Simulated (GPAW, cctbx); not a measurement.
# Si: the scripts behind a bonding study

Short scripts, each with its output. The cell is fixed at the measured lattice constants.

## Step 1: Build the all-electron density and subtract free atoms

```text
cell
1.0
     0.000000000    2.715350000    2.715350000
     2.715350000    0.000000000    2.715350000
     2.715350000    2.715350000    0.000000000
Si
2
Direct
0.500000000 0.500000000 0.500000000
0.750000000 0.750000000 0.750000000
```

```python
import numpy as np
from ase.io import read
from ase.units import Bohr
from gpaw import GPAW, PW, FermiDirac
from gpaw.calculator import GPAW as OldGPAW
from gpaw.mpi import serial_comm, world
from scipy.special import erfc
from scipy.spatial import cKDTree

atoms = read("cell.vasp")
atoms.calc = GPAW(mode=PW(900), xc="PBE", kpts={"size": (11, 11, 11), "gamma": True},
                 occupations=FermiDirac(0.01), maxiter=200, symmetry={"tolerance": 1e-5}, txt="scf.txt")
atoms.get_potential_energy()
rho = atoms.calc.get_all_electron_density(gridrefinement=2)
moments = atoms.get_magnetic_moments() if atoms.calc.get_number_of_spins() == 2 else np.zeros(len(atoms))
total = atoms.get_magnetic_moment() if moments.any() else 0.0
if world.rank == 0:
    free = OldGPAW(mode=PW(900), xc="PBE", txt=None, communicator=serial_comm)
    neutral = atoms.copy()
    neutral.set_initial_magnetic_moments(None)
    free.initialize(neutral)
    free.set_positions(neutral)
    drho = rho - free.get_all_electron_density(gridrefinement=2)
    # GPAW starts from confined atoms: exchange their smooth part for that of the datasets' free atoms
    h = np.stack(np.meshgrid(*[np.fft.fftfreq(n, 1 / n) for n in drho.shape], indexing="ij"), -1)
    gabs = np.linalg.norm(h @ atoms.cell.reciprocal(), axis=-1)
    tails = np.fft.fftn(free.get_pseudo_density(gridrefinement=2))
    g, form, v0 = np.linspace(0, gabs.max(), 1500), {}, 0
    for e in set(atoms.symbols):
        idx = atoms.symbols.search(e)
        d = free.setups[idx[0]].data
        r, w = d.rgd.r_g * Bohr, d.rgd.r_g**2 * d.rgd.dr_g
        j0 = np.sinc(2 * g[:, None] * r)
        smooth = sum(f * p**2 for f, p in zip(d.f_j, d.phit_jg)) + np.sqrt(4 * np.pi) * d.nct_g
        full = sum(f * p**2 for f, p in zip(d.f_j, d.phi_jg)) + np.sqrt(4 * np.pi) * d.nc_g
        phase = sum(np.exp(-2j * np.pi * h @ s) for s in atoms.get_scaled_positions()[idx])
        tails -= np.interp(gabs, g, j0 @ (smooth * w)) * phase * drho.size / atoms.get_volume()
        form[e] = j0 @ (full * w)
        v0 += 2 * np.pi / 3 * 14.3996 * (full * w * r**2).sum() * len(idx)  # V A^3
    tails *= 0.5 * erfc((gabs - 1.8) / 0.25)  # the tails differ at long wavelengths alone
    drho += np.fft.ifftn(tails).real  # crystal minus superposed spherical free atoms
    np.save("drho.npy", drho)
    dv = atoms.get_volume() / drho.size
    print("grid", drho.shape, " electrons %.3f" % (rho.sum() * dv), " moved by bonding %.3f e" % (abs(drho).sum() * dv / 2))
    pts = np.indices(drho.shape).reshape(3, -1).T / drho.shape @ atoms.cell
    shifts = (np.indices((3, 3, 3)).reshape(3, -1).T - 1) @ atoms.cell
    images = (atoms.positions[None] + shifts[:, None]).reshape(-1, 3)
    dist, idx = cKDTree(images).query(pts, k=4)
    out = drho.ravel()[dist[:, 0] > 0.5]
    print("deformation density beyond 0.5 A of the nuclei: max %.3f, min %.3f e/A^3" % (out.max(), out.min()))
    tie = dist < dist[:, :1] + 1e-4
    q = -np.bincount((idx % len(atoms))[tie], (drho.ravel()[:, None] / tie.sum(1, keepdims=True) * tie)[tie], len(atoms)) * dv
    print("atom        x       y       z   Voronoi charge  moment")
    for a, s, c, m in zip(atoms, atoms.get_scaled_positions(), q, moments):
        print("%-2s%-3d %7.4f %7.4f %7.4f %10.3f %10.2f" % (a.symbol, a.index + 1, *s, c, m))
    np.savez("free.npz", g=g, **form)
    print("mean inner potential of superposed free atoms %.3f V" % (v0 / atoms.get_volume()))
    print("total magnetic moment %.3f muB" % total)
```

```console
$ OMP_NUM_THREADS=1 mpirun -n 4 gpaw python run.py > gpaw.log
```

```text
grid (54, 54, 54)  electrons 28.000  moved by bonding 0.576 e
deformation density beyond 0.5 A of the nuclei: max 0.191, min -0.095 e/A^3
atom        x       y       z   Voronoi charge  moment
Si1    0.5000  0.5000  0.5000     -0.007       0.00
Si2    0.7500  0.7500  0.7500      0.007       0.00
mean inner potential of superposed free atoms 13.809 V
total magnetic moment 0.000 muB
```

Time: 8.1 s on 4 cores of Arm Neoverse V1 (shared host), peak memory 0.8 GiB.

## Step 2: Fourier-transform the difference

```python
from cctbx import adptbx, crystal, miller, xray
from cctbx.eltbx import tiny_pse
import numpy as np

cs = crystal.symmetry(unit_cell=(5.4307, 5.4307, 5.4307, 90, 90, 90), space_group_symbol='Hall: F 4d 2 3 -1d')  # Fd-3m
atoms = [  # label, site, U (iso, or U11 U22 U33 U12 U13 U23 in A^2), occupancy
    ("Si1", (0.5, 0, 0), 0.0000, 1),
]
xs = xray.structure(crystal_symmetry=cs)
for label, site, u, occ in atoms:
    u = adptbx.u_cif_as_u_star(cs.unit_cell(), u) if isinstance(u, tuple) else u
    xs.add_scatterer(xray.scatterer(label, site=site, u=u, occupancy=occ))
xs.scattering_type_registry(table="wk1995")
drho = np.load("drho.npy")
T = np.array([[-1, 1, 1], [1, -1, 1], [1, 1, -1]])  # conventional axes in terms of the primitive ones
dF = np.fft.ifftn(drho) * 160.16493  # electrons a conventional cell, indexed by primitive hkl
ms = miller.build_set(cs, anomalous_flag=False, d_min=0.9).sort("resolution")
iam = ms.structure_factors_from_scatterers(xs, algorithm="direct").f_calc()
p1 = xs.expand_to_p1()
z = np.array([tiny_pse.table(sc.scattering_type).atomic_number() for sc in p1.scatterers()])
x = np.array(p1.sites_frac())
free = np.load("free.npz")
print("static structure factors of the conventional cell: F in electrons, V (Mott-Bethe) in volts")
print("   h  k  l      d  |F| table  |F| free   |F| DFT   change   |V| free  |V| DFT  change %")
for h, d, table in list(zip(ms.indices(), ms.d_spacings().data(), iam.data()))[:22]:
    df = dF[tuple(np.rint(np.linalg.solve(T, h)).astype(int))]
    phase = np.exp(2j * np.pi * x @ h)
    f = sum(np.interp(1 / d, free["g"], free[sc.scattering_type]) * p for sc, p in zip(p1.scatterers(), phase))
    fz = (z * phase).sum()
    c = 14.3996 * d * d / (np.pi * cs.unit_cell().volume())
    v0, v1 = abs(fz - f) * c, abs(fz - f - df) * c
    print("%4d%3d%3d %7.4f %9.3f %9.3f %9.3f %8.3f %9.3f %8.3f %8s" % (h + (d, abs(table), abs(f), abs(f + df), abs(f + df) - abs(f), v0, v1, "%.1f" % (100 * (v1 / v0 - 1)) if v0 > 0.02 else "-")))
```

```console
$ python run.py
```

```text
static structure factors of the conventional cell: F in electrons, V (Mott-Bethe) in volts
   h  k  l      d  |F| table  |F| free   |F| DFT   change   |V| free  |V| DFT  change %
   1  1  1  3.1354    59.607    59.772    60.692    0.920     5.465    5.206     -4.7
   0  2  2  1.9200    69.731    69.737    69.286   -0.452     4.459    4.506      1.1
   1  3  1  1.6374    46.213    46.163    45.439   -0.724     2.535    2.590      2.2
   2  2  2  1.5677     0.000     0.000     1.376    1.376     0.000    0.097        -
   0  4  0  1.3577    60.115    59.972    59.679   -0.293     2.745    2.760      0.6
   1  3  3  1.2459    40.675    40.562    40.951    0.389     1.716    1.699     -1.0
   2  4  2  1.1085    53.674    53.516    53.699    0.183     2.057    2.050     -0.3
   3  3  3  1.0451    36.465    36.359    36.325   -0.034     1.339    1.340      0.1
   1  5  1  1.0451    36.465    36.359    36.452    0.093     1.339    1.336     -0.2
   0  4  4  0.9600    48.335    48.201    48.384    0.183     1.683    1.678     -0.3
   1  5  3  0.9180    32.910    32.822    32.900    0.078     1.118    1.116     -0.2
   2  4  4  0.9051     0.000     0.000     0.068    0.068     0.000    0.002        -
```

Time: 0.3 s on 1 core of Arm Neoverse V1 (shared host), peak memory 0.08 GiB.

[Outputs are excerpts: Python notices, other lines and further rows are left out; steps that failed or that the build refused (PBEsol, TPSS) are not shown.]

[Logs are printed without paths, hosts, clocks, repeated set-up lines and the standing remarks that a program may print on its own settings, such as how far it seeks lower states.]
